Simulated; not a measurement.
# Simulated STM of Ru(0001)-(2x2)-Sn, hcp site

Aim: Tersoff-Hamann images and vacuum spectra of Ru(0001)-(2x2)-Sn, hcp site.

Program: an electronic-structure code. Level of theory: plane-wave DFT, PBE-D3(BJ), built-in PAW, in the first sound run; inputs show where later runs differ. Results are calculated unless marked as measured.

## 1. The structure

The cell holds 17 atoms: 16 Ru and 1 Sn. Cell: a = 5.400 Å, b = 5.400 Å, c = 25.868 Å, α = 90.0°, β = 90.0°, γ = 60.0°. Vacuum lies along c.

## 2. Relaxing the slab

The structure is relaxed first, because levels and dipoles at a surface follow the positions of the outer atoms.

File input.yaml:

```yaml
crystal:
  lattice:
    - [5.4, 0.0, 0.0]
    - [2.7, 4.6765371804, 0.0]
    - [0.0, 0.0, 25.8682389316]
  atoms:
    - { symbol: Ru, position: [0.33333333, 0.33333333, 0.3285882747] }
    - { symbol: Ru, position: [0.33333333, 0.83333333, 0.3285882747] }
    - { symbol: Ru, position: [0.83333333, 0.33333333, 0.3285882747] }
    - { symbol: Ru, position: [0.83333333, 0.83333333, 0.3285882747] }
    - { symbol: Ru, position: [0.0, 0.0, 0.4112533531] }
    - { symbol: Ru, position: [0.0, 0.5, 0.4112533531] }
    - { symbol: Ru, position: [0.5, 0.0, 0.4112533531] }
    - { symbol: Ru, position: [0.5, 0.5, 0.4112533531] }
    - { symbol: Ru, position: [0.33333333, 0.33333333, 0.4939184315] }
    - { symbol: Ru, position: [0.33333333, 0.83333333, 0.4939184315] }
    - { symbol: Ru, position: [0.83333333, 0.33333333, 0.4939184315] }
    - { symbol: Ru, position: [0.83333333, 0.83333333, 0.4939184315] }
    - { symbol: Ru, position: [0.0, 0.0, 0.57658351] }
    - { symbol: Ru, position: [0.0, 0.5, 0.57658351] }
    - { symbol: Ru, position: [0.5, 0.0, 0.57658351] }
    - { symbol: Ru, position: [0.5, 0.5, 0.57658351] }
    - { symbol: Sn, position: [0.3333333333, 0.3333333333, 0.6714117253] }
kpoints:
  mp_grid: { grid: [6, 6, 1] }
hamiltonian:
  xc: pbe
  dispersion: d3bj
scf:
  occupations: { method: fermi_dirac, width: 0.1 }
  convergence: { dr2_threshold: 1.0e-08 }
efield:
  axis: 3
  dipole_correction: true
  ramp_position: 0.97
  ramp_width: 0.06
relax:
  f_tol: 0.015
  max_steps: 90
  constraints: [{ sites: [0, 1, 2, 3, 4, 5, 6, 7] }]
output:
  write_potential: true
  write_density: true
  volumetric_format: npy
```

Launch:

```
dft run input.yaml --threads 4 --pin off --max-ram 12288MiB --backend cpu --events-out ev --progress --plain --runs-dir out
```

Numbers of over 12 decimals in the logs are rounded to 6 here.

Output:

```text
Engine: dft, aarch64-unknown-linux-gnu
Pseudopotentials: kind: paw
Pseudopotential: Ru, paw, valence charge 16, recommended cutoff 420 eV (normal), Ru.paw
Pseudopotential: Sn, paw, valence charge 14, recommended cutoff 420 eV (normal), Sn.paw
Functional definition: PBE
  parameter kappa = 0.804
  parameter beta = 0.066725
  exchange = pbe_x(kappa = kappa, mu = beta*pi^2/3)
  correlation = pbe_c(beta = beta)
Crystal: 17 atoms, lattice volume = 653.258 Å³
Basis set: ecut = 420 eV, 12681 PW (Γ), exchange–correlation on 80×80×360 points (8 copies of the dense FFT grid, shifted against one another)
Bands: 162, of which v1, the nominal top of the filled ones, is band 135 counted from 1 (134 counted from 0)
Symmetry: 6 space group operations
Space group: P3m1 (ITA 156), of the structure as read, at distance tolerance 8.7e-5 Å
k-points: 7 of 36 (time reversal used)
Non-local potential: Ru, projectors of the file, l = 0: 3, l = 1: 2, l = 2: 2, l = 3: 1
Non-local potential: Sn, projectors of the file, l = 0: 2, l = 1: 2, l = 2: 2, l = 3: 2
PAW form: soft (Blöchl's): semilocal exchange-correlation on the pseudo side does not see the compensation charge
PAW one-centre angular grid: Ru, 590 points (default); XC on 64 Gauss nodes
PAW one-centre angular grid: Sn, 590 points (default); XC on 64 Gauss nodes
Initial density: superposition of atomic densities (neutral atoms: chi_scale 0, normalization atom), corrected by the library's trained network
Initial wavefunctions: pseudopotential atomic-orbital guess
Functional: x = pbe(κ = 0.804, μ = 0.219515), c = pbe(β = 0.066725)
SCF iter   1: F=—  HF=-100084.317587 eV  |F-HF|=—  |Δ(HF+E_count)|=         —  Δρ=1.47e-2  dr2=2.84e1  ethr=1.77e-3  p=0.219 e·Å  D=6.06e-2 V/Å  ΔV_dip=-1.57 eV  dr2_dipole=1.24e1  V_vac-E_F(+/−)=3.34/4.91 eV  ⟨swp⟩=8.0  Hψ=4900  notcnv=0
efield: sawtooth ramp at fractional position 0.9700 (set: `efield.ramp_position`, or a place that a band, a saddle search or an elastic batch's reference lends), width 0.0600; the density the first Hamiltonian is built on has a dipole p = 0.219 e·Å; the dipole correction subtracts the counter field D = 6.06e-2 V/Å, which shifts the + side's vacuum level by -1.57 eV against the − side's; the planar-averaged density in the ramp window peaks in size at 1.9e-5 e/Å³
preconditioner: auto → LDOS  [metal: Δε(μ)=0.008 eV  Ē_g=5.687 eV  σ=0.100 eV  W_gap=0.02  n_scr=126 (ndim 8)  ℏωp=17.3 eV  f_vac=0.565  D(μ)=18.61/eV (n_scr^D=108)  β→1.0]
SCF iter   2: F=—  HF=-100083.892285 eV  |F-HF|=—  |Δ(HF+E_count)|=   4.25e-1  Δρ=5.57e-3  dr2=6.75e-1  ethr=1.77e-3  p=0.077 e·Å  D=2.13e-2 V/Å  ΔV_dip=-0.55 eV  dr2_dipole=1.48e-1  V_vac-E_F(+/−)=4.47/5.02 eV  ⟨swp⟩=2.0  Hψ=1409  notcnv=0
SCF iter   3: F=—  HF=-100083.879523 eV  |F-HF|=—  |Δ(HF+E_count)|=   1.28e-2  Δρ=1.28e-3  dr2=6.08e-2  ethr=2.50e-4  p=0.108 e·Å  D=2.99e-2 V/Å  ΔV_dip=-0.77 eV  dr2_dipole=2.45e-2  V_vac-E_F(+/−)=4.32/5.10 eV  ⟨swp⟩=2.1  Hψ=1388  notcnv=0
SCF iter   4: F=—  HF=-100083.875465 eV  |F-HF|=—  |Δ(HF+E_count)|=   4.06e-3  Δρ=2.65e-4  dr2=2.69e-3  ethr=2.25e-5  p=0.105 e·Å  D=2.92e-2 V/Å  ΔV_dip=-0.76 eV  dr2_dipole=5.50e-4  V_vac-E_F(+/−)=4.35/5.11 eV  ⟨swp⟩=2.0  Hψ=1520  notcnv=0
SCF iter   5: F=—  HF=-100083.875492 eV  |F-HF|=—  |Δ(HF+E_count)|=   2.65e-5  Δρ=1.05e-4  dr2=1.62e-4  ethr=9.96e-7  p=0.106 e·Å  D=2.94e-2 V/Å  ΔV_dip=-0.76 eV  dr2_dipole=7.31e-9  V_vac-E_F(+/−)=4.35/5.11 eV  ⟨swp⟩=2.0  Hψ=1647  notcnv=0
SCF iter   6: F=—  HF=-100083.875453 eV  |F-HF|=—  |Δ(HF+E_count)|=   3.84e-5  Δρ=3.66e-5  dr2=1.79e-5  ethr=5.98e-8  p=0.107 e·Å  D=2.96e-2 V/Å  ΔV_dip=-0.77 eV  dr2_dipole=5.02e-7  V_vac-E_F(+/−)=4.35/5.12 eV  ⟨swp⟩=2.9  Hψ=1910  notcnv=0
SCF iter   7: F=—  HF=-100083.876326 eV  |F-HF|=—  |Δ(HF+E_count)|=   8.73e-4  Δρ=1.26e-5  dr2=3.56e-6  ethr=6.61e-9  p=0.107 e·Å  D=2.97e-2 V/Å  ΔV_dip=-0.77 eV  dr2_dipole=1.54e-7  V_vac-E_F(+/−)=4.35/5.12 eV  ⟨swp⟩=2.6  Hψ=1840  notcnv=0
SCF iter   8: F=—  HF=-100083.876326 eV  |F-HF|=—  |Δ(HF+E_count)|=   4.12e-7  Δρ=6.02e-6  dr2=5.48e-7  ethr=1.32e-9  p=0.107 e·Å  D=2.98e-2 V/Å  ΔV_dip=-0.77 eV  dr2_dipole=2.84e-8  V_vac-E_F(+/−)=4.35/5.12 eV  ⟨swp⟩=2.1  Hψ=1694  notcnv=0
SCF iter   9: F=—  HF=-100083.876327 eV  |F-HF|=—  |Δ(HF+E_count)|=   3.02e-7  Δρ=2.09e-6  dr2=6.11e-8  ethr=2.03e-10  p=0.107 e·Å  D=2.98e-2 V/Å  ΔV_dip=-0.77 eV  dr2_dipole=3.73e-9  V_vac-E_F(+/−)=4.35/5.12 eV  ⟨swp⟩=2.6  Hψ=1905  notcnv=0
SCF iter  10: F=-100083.876327 eV  HF=-100083.876327 eV  |F-HF|=4.79e-8  |Δ(HF+E_count)|=   1.47e-7  Δρ=7.29e-7  dr2=8.33e-9  ethr=3.70e-12  p=0.108 e·Å  D=2.98e-2 V/Å  ΔV_dip=-0.77 eV  dr2_dipole=3.01e-10  V_vac-E_F(+/−)=4.35/5.12 eV  ⟨swp⟩=10.6  Hψ=8562  notcnv=0
SCF 1 converged in 10 iterations: F = -100083.876327 eV  dr2 = 8.33e-9
  greatest PAW one-centre occupation: 0.998 electrons in one spin orbital (limit 2), on the Ru atom at site 3 (counted from 0), in its partial waves of l = 0
relax step   1: F+E_penalty+E_count = -100083.87632683 eV  Δ(F+E_penalty+E_count) = +0.000e0 eV  max|allowed force component| = 1.383e0 eV/Å  Δτ_max = 0.0000 Å  (10 SCF iters, accepted)
Initial density: handed on by an earlier stage of this run
Initial wavefunctions: those handed on with the density
iter 1 solved again at ethr=1.25e-4 eV; its pass at ethr=3.10e-3 eV (dr2=3.37e-1 eV) is discarded
SCF iter   1: F=—  HF=-100084.117475 eV  |F-HF|=—  |Δ(HF+E_count)|=         —  Δρ=3.36e-3  dr2=3.44e-1  ethr=1.25e-4  p=0.108 e·Å  D=2.98e-2 V/Å  ΔV_dip=-0.77 eV  dr2_dipole=1.57e-1  V_vac-E_F(+/−)=4.37/5.14 eV  ⟨swp⟩=2.0  Hψ=4236  notcnv=0
efield: sawtooth ramp at fractional position 0.9700 (set: `efield.ramp_position`, or a place that a band, a saddle search or an elastic batch's reference lends), width 0.0600; the density the first Hamiltonian is built on has a dipole p = 0.108 e·Å; the dipole correction subtracts the counter field D = 2.98e-2 V/Å, which shifts the + side's vacuum level by -0.77 eV against the − side's; the planar-averaged density in the ramp window peaks in size at 1.9e-6 e/Å³
preconditioner: auto → LDOS  [metal: Δε(μ)=0.014 eV  Ē_g=5.714 eV  σ=0.100 eV  W_gap=0.04  n_scr=126 (ndim 8)  ℏωp=17.3 eV  f_vac=0.569  D(μ)=20.05/eV (n_scr^D=126)  β→1.0]
SCF iter   2: F=—  HF=-100084.107685 eV  |F-HF|=—  |Δ(HF+E_count)|=   9.79e-3  Δρ=1.65e-3  dr2=2.59e-2  ethr=1.25e-4  p=0.085 e·Å  D=2.34e-2 V/Å  ΔV_dip=-0.61 eV  dr2_dipole=1.94e-3  V_vac-E_F(+/−)=4.50/5.11 eV  ⟨swp⟩=2.0  Hψ=1811  notcnv=0
[...]
relax step   4: F+E_penalty+E_count = -100084.16285885 eV  Δ(F+E_penalty+E_count) = -1.271e-2 eV  max|allowed force component| = 7.444e-2 eV/Å  Δτ_max = 0.0399 Å  (9 SCF iters, accepted)
[...]
relax step   5: F+E_penalty+E_count = -100084.16345540 eV  Δ(F+E_penalty+E_count) = -5.965e-4 eV  max|allowed force component| = 4.898e-2 eV/Å  Δτ_max = 0.0136 Å  (7 SCF iters, accepted)
SCF iter   1: F=—  HF=-100084.162981 eV  |F-HF|=—  |Δ(HF+E_count)|=         —  Δρ=2.39e-4  dr2=5.95e-4  ethr=2.52e-6  p=0.081 e·Å  D=2.25e-2 V/Å  ΔV_dip=-0.58 eV  dr2_dipole=3.19e-5  V_vac-E_F(+/−)=4.51/5.09 eV  ⟨swp⟩=2.0  Hψ=1853  notcnv=0
efield: sawtooth ramp at fractional position 0.9700 (set: `efield.ramp_position`, or a place that a band, a saddle search or an elastic batch's reference lends), width 0.0600; the density the first Hamiltonian is built on has a dipole p = 0.081 e·Å; the dipole correction subtracts the counter field D = 2.25e-2 V/Å, which shifts the + side's vacuum level by -0.58 eV against the − side's; the planar-averaged density in the ramp window peaks in size at 2.0e-6 e/Å³
preconditioner: auto → LDOS  [metal: Δε(μ)=0.004 eV  Ē_g=5.740 eV  σ=0.100 eV  W_gap=0.01  n_scr=126 (ndim 8)  ℏωp=17.3 eV  f_vac=0.572  D(μ)=19.89/eV (n_scr^D=126)  β→1.0]
SCF iter   2: F=—  HF=-100084.162920 eV  |F-HF|=—  |Δ(HF+E_count)|=   6.12e-5  Δρ=9.72e-5  dr2=7.70e-5  ethr=2.20e-7  p=0.081 e·Å  D=2.25e-2 V/Å  ΔV_dip=-0.58 eV  dr2_dipole=5.30e-6  V_vac-E_F(+/−)=4.51/5.09 eV  ⟨swp⟩=2.0  Hψ=1938  notcnv=0
SCF iter   3: F=—  HF=-100084.163014 eV  |F-HF|=—  |Δ(HF+E_count)|=   9.46e-5  Δρ=3.86e-5  dr2=1.53e-5  ethr=2.85e-8  p=0.081 e·Å  D=2.25e-2 V/Å  ΔV_dip=-0.58 eV  dr2_dipole=4.84e-8  V_vac-E_F(+/−)=4.51/5.09 eV  ⟨swp⟩=3.4  Hψ=2480  notcnv=0
SCF iter   4: F=—  HF=-100084.163670 eV  |F-HF|=—  |Δ(HF+E_count)|=   6.56e-4  Δρ=9.70e-6  dr2=7.50e-7  ethr=5.67e-9  p=0.081 e·Å  D=2.25e-2 V/Å  ΔV_dip=-0.58 eV  dr2_dipole=1.10e-10  V_vac-E_F(+/−)=4.51/5.09 eV  ⟨swp⟩=2.4  Hψ=1871  notcnv=0
SCF iter   5: F=—  HF=-100084.163671 eV  |F-HF|=—  |Δ(HF+E_count)|=   6.51e-8  Δρ=2.47e-6  dr2=2.49e-8  ethr=2.78e-10  p=0.081 e·Å  D=2.25e-2 V/Å  ΔV_dip=-0.58 eV  dr2_dipole=1.45e-9  V_vac-E_F(+/−)=4.51/5.09 eV  ⟨swp⟩=2.9  Hψ=2362  notcnv=0
SCF iter   6: F=-100084.163671 eV  HF=-100084.163671 eV  |F-HF|=3.05e-8  |Δ(HF+E_count)|=   1.89e-7  Δρ=8.75e-7  dr2=6.10e-9  ethr=3.70e-12  p=0.081 e·Å  D=2.25e-2 V/Å  ΔV_dip=-0.58 eV  dr2_dipole=1.13e-10  V_vac-E_F(+/−)=4.51/5.09 eV  ⟨swp⟩=10.6  Hψ=8458  notcnv=0
SCF 6 converged in 6 iterations: F = -100084.163671 eV  dr2 = 6.10e-9
relax step   6: F+E_penalty+E_count = -100084.16367073 eV  Δ(F+E_penalty+E_count) = -2.153e-4 eV  max|allowed force component| = 2.234e-3 eV/Å  Δτ_max = 0.0061 Å  (6 SCF iters, accepted)
NSCF: frozen V_eff on 7 k-points
the band table was solved once a step of the walk had ended and its energy, with any forces and stress, was formed, with the checks that follow a solve (4269 applications of the Hamiltonian). They found nothing against the state; the energy, forces and stress were not computed again (output.eigenvalues in the input reference)
WARN: The output density's exchange-correlation potential varies sharply where the density is thin. Do not read a vacuum level from v_tot or v_xc, or from such a field of the output density. On a cell that repeats whose density bears no net charge and no dipole along the vacuum's axis use v_es (v_loc + v_h of the components); under efield.dipole_correction with no amplitude use v_es + v_field, which holds any externa [...]
SCF converged after 6 iterations
Free energy (F): -100084.163671 eV
Harris-Foulkes:  -100084.163671 eV  (|F-HF|=3.05e-8)
Internal energy: -100083.517836 eV  (E = F + TS)
E sigma→0 (E₀):  -100083.840753 eV
Entropy (-TS):   -0.645835 eV (-37.990 meV/atom)
Fermi energy:    5.285574 eV
Dipole field:    D = 0.022536 V/Å  (p = 0.081359 e·Å, saw-weighted, corrected)
Work function:   Φ+ = 4.5095 eV   Φ− = 5.0925 eV
Levels:          The Fermi level and band energies are counted from a zero that moves with the ramp; work functions are not
--- Per-component energies (eV) ---
  E_band       = -5628.419219
  E_kinetic    = 8406.139425
  E_local      = -498081.951293  (includes V_loc(G=0)·N_el)
  E_nonlocal   = 5463.501710
  E_hartree    = 243196.772430
  E_xc         = -3422.470042
  E_vxc        = -3911.101255  (∫ρ·V_xc dr)
  E_paw        = -59509.536684  (= ΣΔE_a)
  E_vpaw       = -3904.439392  (= ΣTr[D̂ρ^β])
  E_aug_tail   = -0.003087  (compensation charges beyond the density's cutoff)
  E_efield     = 0.000917  (sawtooth field / dipole correction)
  E_vefield    = 5.881038  (∫n·V_field dr)
  E_ewald      = 203871.988605
  E_disp       = -7.959816  (pairwise vdW)
  E_smearing   = -0.645835  (= −TS)
  E_closure    = -0.000000  (closes the sum)
  Σ components = -100084.163671   (vs F -100084.163671, Δ=0.00e0)
--- Forces (eV/Å), atoms counted from 1 ---
  atom   1  Ru     0.00000000     0.00000000     0.61239856
  atom   2  Ru    -0.05095292     0.02941768     0.57273907
  atom   3  Ru     0.00000000    -0.05883536     0.57273907
  atom   4  Ru     0.05095292     0.02941768     0.57273907
  atom   5  Ru     0.00000000    -0.00000000    -0.74773546
  atom   6  Ru     0.03414566    -0.01971401    -0.52815688
  atom   7  Ru     0.00000000     0.03942802    -0.52815688
  atom   8  Ru    -0.03414566    -0.01971401    -0.52815688
  atom   9  Ru     0.00000000    -0.00000000     0.00191799
  atom  10  Ru    -0.00193432     0.00111678    -0.00133118
  atom  11  Ru    -0.00000000    -0.00223356    -0.00133118
  atom  12  Ru     0.00193432     0.00111678    -0.00133118
  atom  13  Ru     0.00000000     0.00000000    -0.00049263
  atom  14  Ru     0.00151074    -0.00087222     0.00126211
  atom  15  Ru     0.00000000     0.00174445     0.00126211
  atom  16  Ru    -0.00151074    -0.00087222     0.00126211
  atom  17  Sn    -0.00000000     0.00000000     0.00039065
  max |Σ_I F_I| component: 1.85e-5 eV/Å
--- Band table (eV; the first three rows and the last of 7) ---
  k-point 0: bands = [... 131 lower, 5.5510, 5.9001, 5.9001, 6.2717, 6.2773, 6.2773, 6.4401, 6.4756, ... 23 higher]
  k-point 1: bands = [... 131 lower, 5.3849, 5.5247, 5.6554, 5.7842, 5.9216, 5.9263, 6.1230, 6.2603, ... 23 higher]
  k-point 2: bands = [... 131 lower, 4.8768, 4.9399, 5.0042, 5.1954, 5.3578, 5.3618, 5.6032, 5.6308, ... 23 higher]
  k-point 6: bands = [... 131 lower, 4.6785, 4.8451, 4.8763, 4.9277, 5.1365, 5.3617, 5.4797, 5.5760, ... 23 higher]
--- Relaxed structure (6 steps of the walk, 6 accepted, 0 SCFs on fresh bases) ---
  F+E_penalty+E_count = -100084.16367073 eV   max|allowed force component| = 2.234e-3 eV/Å
  atoms:
    - { symbol: Ru, position: [0.333333, 0.333333, 0.328588] }
    - { symbol: Ru, position: [0.333333, 0.833333, 0.328588] }
    - { symbol: Ru, position: [0.833333, 0.333333, 0.328588] }
    - { symbol: Ru, position: [0.833333, 0.833333, 0.328588] }
    - { symbol: Ru, position: [7.619177786223648e-18, 7.619177786223647e-18, 0.4112533531] }
    - { symbol: Ru, position: [2.7755575615628914e-17, 0.500000, 0.4112533531] }
    - { symbol: Ru, position: [0.5, 7.619177786223647e-18, 0.4112533531] }
    - { symbol: Ru, position: [0.5, 0.500000, 0.4112533531] }
    - { symbol: Ru, position: [0.333333, 0.333333, 0.494010] }
    - { symbol: Ru, position: [0.332594, 0.833703, 0.493279] }
    - { symbol: Ru, position: [0.833703, 0.332594, 0.493279] }
    - { symbol: Ru, position: [0.833703, 0.833703, 0.493279] }
    - { symbol: Ru, position: [7.859769734165641e-18, 7.137993890339661e-18, 0.574233] }
    - { symbol: Ru, position: [-0.013815, 0.506908, 0.574398] }
    - { symbol: Ru, position: [0.506908, -0.013815, 0.574398] }
    - { symbol: Ru, position: [0.506908, 0.506908, 0.574398] }
    - { symbol: Sn, position: [0.333333, 0.333333, 0.658920] }
```

Wall time 2.4 min (4 threads of Arm Neoverse V1, shared host); peak memory 2.4 GiB; 9.3 min of CPU time.

Step by step:

```tsv
step	energy less that of the first step (eV)	largest force component (eV/Å)
1	0.0000	1.3825
2	-0.2274	0.5809
3	-0.2738	0.3983
4	-0.2865	0.0744
5	-0.2871	0.0490
6	-0.2873	0.0022
```

The run keeps the 6 symmetry operations that it works with, so distortions that break them were not tested.

The atoms that moved most (Å):

```tsv
atom	dx	dy	dz	length
Sn17	0.000	0.000	-0.323	0.323
Ru15	0.000	-0.065	-0.057	0.086
Ru14	-0.056	0.032	-0.057	0.086
Ru16	0.056	0.032	-0.057	0.086
Ru13	0.000	0.000	-0.061	0.061
Ru12	0.003	0.002	-0.017	0.017
Ru11	0.000	-0.003	-0.017	0.017
Ru10	-0.003	0.002	-0.017	0.017
```

Final coordinates:

```cif
data_structure
_symmetry_space_group_name_H-M 'P 1'
_symmetry_Int_Tables_number 1
_cell_length_a 5.4000
_cell_length_b 5.4000
_cell_length_c 25.8682
_cell_angle_alpha 90.000
_cell_angle_beta 90.000
_cell_angle_gamma 60.000
_cell_volume 653.26
loop_
_atom_site_label
_atom_site_type_symbol
_atom_site_fract_x
_atom_site_fract_y
_atom_site_fract_z
_atom_site_occupancy
Ru1 Ru 0.33333 0.33333 0.32859 1
Ru2 Ru 0.33333 0.83333 0.32859 1
Ru3 Ru 0.83333 0.33333 0.32859 1
Ru4 Ru 0.83333 0.83333 0.32859 1
Ru5 Ru 0.00000 0.00000 0.41125 1
Ru6 Ru 0.00000 0.50000 0.41125 1
Ru7 Ru 0.50000 0.00000 0.41125 1
Ru8 Ru 0.50000 0.50000 0.41125 1
Ru9 Ru 0.33333 0.33333 0.49401 1
Ru10 Ru 0.33259 0.83370 0.49328 1
Ru11 Ru 0.83370 0.33259 0.49328 1
Ru12 Ru 0.83370 0.83370 0.49328 1
Ru13 Ru 0.00000 0.00000 0.57423 1
Ru14 Ru 0.98618 0.50691 0.57440 1
Ru15 Ru 0.50691 0.98618 0.57440 1
Ru16 Ru 0.50691 0.50691 0.57440 1
Sn17 Sn 0.33333 0.33333 0.65892 1
```

Numbers from this step:

```yaml
energy_at_zero_smearing: -100083.8408 eV
work_function_upper_face: 4.510 eV
work_function_lower_face: 5.093 eV
dipole_along_the_normal: 0.08136 e·Å
step_between_the_vacuum_levels: -0.5830 eV
```

The relaxation took 6 steps and lowered the energy by 0.29 eV; the largest force on the free atoms ends at 0.0022 eV/Å.

The work function of the upper face is 4.51 eV.

[end of part 1 of 3]

[Logs are printed without paths, hosts, clocks, repeated set-up lines and the standing remarks that a program may print on its own settings, such as how far it seeks lower states.]

[Hosts, paths, dates, database ids (printed as entryN), source tags and the programs' standing remarks are cut or masked in the printed files.]
